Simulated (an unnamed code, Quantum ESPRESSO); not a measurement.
# Where does added charge sit? 12 sheets against an electrode

A charged slab and an electrode form a capacitor. How far does its effective gap ε₀/C fall short of the distance from the top atoms?

How it was computed: Quantum ESPRESSO 7.5, ESM with bc3: vacuum below, a metal electrode at the cell's upper end. Ions are fixed where the unnamed code (PAW) or pw.x relaxed them, under PBE, with D3(BJ) for stacks. Runs without a † are unpolarised. C comes from the runs at the smallest and the largest positive charge, about 1.5 and 6×10¹³ e per cm² of the starting cell (electrons removed).

What came out:

| system | level | top atoms to electrode (Å) | C (µF/cm²) | ε₀/C (Å) | shortfall (Å) | shift of the far face's level (eV) | PBE gap of the neutral sheet, from the relaxation run (eV) |
| --- | --- | --- | --- | --- | --- | --- | --- |
| honeycomb BeS, 1 layer | PBE, GBRV ultrasoft | 7.00 | 1.51 | 5.87 | 1.13 | +0.05 | 4.48 |
| honeycomb BP, 2 layers, AB stacking | PBE, GBRV ultrasoft | 6.87 | 1.54 | 5.74 | 1.13 | +0.05 | 0.74 |
| germanene, 2 layers, AB stacking | LDA, GBRV ultrasoft | 5.20 | 2.17 | 4.08 | 1.12 | +0.06 | none |
| honeycomb BAs, 1 layer | PBE, GBRV ultrasoft | 7.00 | 1.50 | 5.89 | 1.11 | +0.17 | 0.76 |
| honeycomb InP, 2 layers, AB stacking | PBE, GBRV ultrasoft | 6.17 | 1.74 | 5.08 | 1.09 | 0.00 | 1.00 |
| silicene, 1 layer | PBE, GBRV ultrasoft | 5.00 | 2.26 | 3.92 | 1.08 | +0.19 | none |
| honeycomb GaN, 2 layers, AB stacking | LDA, GBRV ultrasoft | 6.11 | 1.76 | 5.03 | 1.08 | +0.04 | 1.68 |
| honeycomb SiGe, 1 layer | PBEsol, GBRV ultrasoft | 5.00 | 2.24 | 3.95 | 1.05 | +0.19 | none |
| blue phosphorene, 2 layers, AB stacking | PBE, GBRV ultrasoft | 6.98 | 1.49 | 5.93 | 1.05 | −0.10 | 1.21 |
| germanene, 1 layer | PBE, GBRV ultrasoft | 7.01 | 1.48 | 5.97 | 1.04 | +0.18 | none |
| puckered PAs, 1 layer | LDA, GBRV ultrasoft | 5.01 | 2.22 | 3.99 | 1.02 | +0.11 | 0.91 |
| honeycomb GaP, 2 layers, AB stacking | LDA, GBRV ultrasoft | 7.07 | 1.46 | 6.05 | 1.02 | −0.01 | 1.35 |

**Answer.** The shortfall runs from 1.13 Å (honeycomb BeS, 1 layer) to 1.02 Å (honeycomb GaP, 2 layers, AB stacking). On 6 of 12 the far face's level moves by under 0.08 eV; in a sheet this can come from band filling and the drop across the sheet cancelling. On 5 the far level rises by over 0.08 eV as electrons leave, the Fermi level sinking through the slab's own states; that quantum capacitance in series shortens the shortfall. By hand, for the first row: C = (0.0622 − 0.0156) e / (10.334 Å² × 4.791 V) × 1602 = 1.51 µF/cm², and 8.854/1.51 = 5.87 Å.

Caveats: C was taken on the side of removed electrons; at zero charge the shortfall can differ. Many sheets are model structures, and meshes resolve small carrier pockets only roughly. Rows were grouped by the size of the shortfall, and levels differ between them. Of 226 systems run, those whose charged runs converged are listed in this or a sister table.

Wall times in the study that this comes from, which may hold more runs than are used here, on shared hosts:

| program | run | level | formula | atoms | k-mesh | cutoff | hardware | runs | wall time |
| --- | --- | --- | --- | --- | --- | --- | --- | --- | --- |
| unnamed code | cell relaxation | PBE | BeS | 2 | 12×12×1 | 420 eV | 2 threads of Arm Neoverse V2 | 1 | 5.2 s |
| unnamed code | cell relaxation | PBE-D3(BJ) | BP | 4 | 12×12×1 | 420 eV | 2 threads of AMD EPYC 9R45 (Zen 5) | 1 | 4.6 s |
| unnamed code | cell relaxation | PBE-D3(BJ) | various | 4 | 6×6×1 to 12×12×1 | 420 eV | 4 threads of Arm Neoverse V2 | 4 | 4.5 to 19 s each |
| unnamed code | cell relaxation | PBE | BAs | 2 | 12×12×1 | 420 eV | 4 threads of Arm Neoverse V1 | 1 | 3.9 s |
| unnamed code | cell relaxation | PBE | Si; SiGe; AsP | 2 to 4 | 8×8×1 to 12×12×1 | 420 eV | 4 threads of Arm Neoverse V2 | 3 | 1.9 to 24 s each |
| unnamed code | cell relaxation | PBE-D3(BJ) | GaN | 4 | 12×12×1 | 420 eV | 4 threads of Arm Neoverse N1 | 1 | 20 s |
| unnamed code | cell relaxation | PBE | Ge | 2 | 12×12×1 | 420 eV | 8 threads of Arm Neoverse V2 | 1 | 3 s |
